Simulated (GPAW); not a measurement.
## black phosphorene monolayer in an electric field

The cell holds 4 atoms: 4 P. Its edges and angles: a = 4.623 Å, b = 3.306 Å, c = 18.111 Å, α = 90.0°, β = 90.0°, γ = 90.0°. Vacuum lies along c.

```
P
1.0
     4.62277    0.00000    0.00000
     0.00000    3.30606    0.00000
     0.00000    0.00000   18.11070
P
4
Direct
  0.08859 0.00000 0.44174
  0.41177 0.50000 0.44173
  0.91141 0.00000 0.55826
  0.58823 0.50000 0.55827
```

* method: GPAW, PAW setups; slab in vacuum (and 2 further levels or steps)
* program: GPAW 26.7.0
* settings of one run: mode pw, cutoff 400 eV, PBE, k mesh (6, 8), fermi-dirac smearing, smearing width 0.05 eV, nbands 160, dipole on, probe 5.8 Å, vac 8 Å
* cost: 9 runs, 18 min in all on 1 thread of Arm Neoverse N1, shared host (the runs of this entry)
* notes: The layer’s cell and atoms come from the relaxation; spin-orbit coupling and temperature are left out.
* work function, both faces (Fermi level placed in the gap by the smearing): 4.58 eV
* ionisation energy from the upper face (highest filled level on the mesh): 5.05 eV
* electron affinity from the upper face (lowest empty Kohn-Sham level on the mesh): 4.14 eV
* dipole along the normal: 3.5e-4 e Å
* induced dipole per field: 0.384 e Å per V/Å
* out-of-plane polarisability per area, α/(ε0 A): 4.55 Å

The field induces 0.384 e Å per V/Å, a polarisable thickness α/(ε0 A) of 4.55 Å beside 2.11 Å between the outermost nuclei. A perfect conductor would give the distance between its two image planes; a dielectric of thickness t gives t(1 - 1/ε). The levels nearest the Fermi level on the mesh lie 0.902 eV apart, so the slab is gapped there: the smearing puts the Fermi level inside the gap, and from either face the ionisation energy is the work function plus 0.46 eV. Both are Kohn-Sham levels on the mesh, and semilocal gaps are too small, so the affinity tends to come out too large and the ionisation energy too small.

[Logs are printed without paths, hosts, clocks, repeated set-up lines and the standing remarks that a program may print on its own settings, such as how far it seeks lower states.]

[Hosts, paths, dates, database ids (printed as entryN), source tags and the programs' standing remarks are cut or masked in the printed files.]
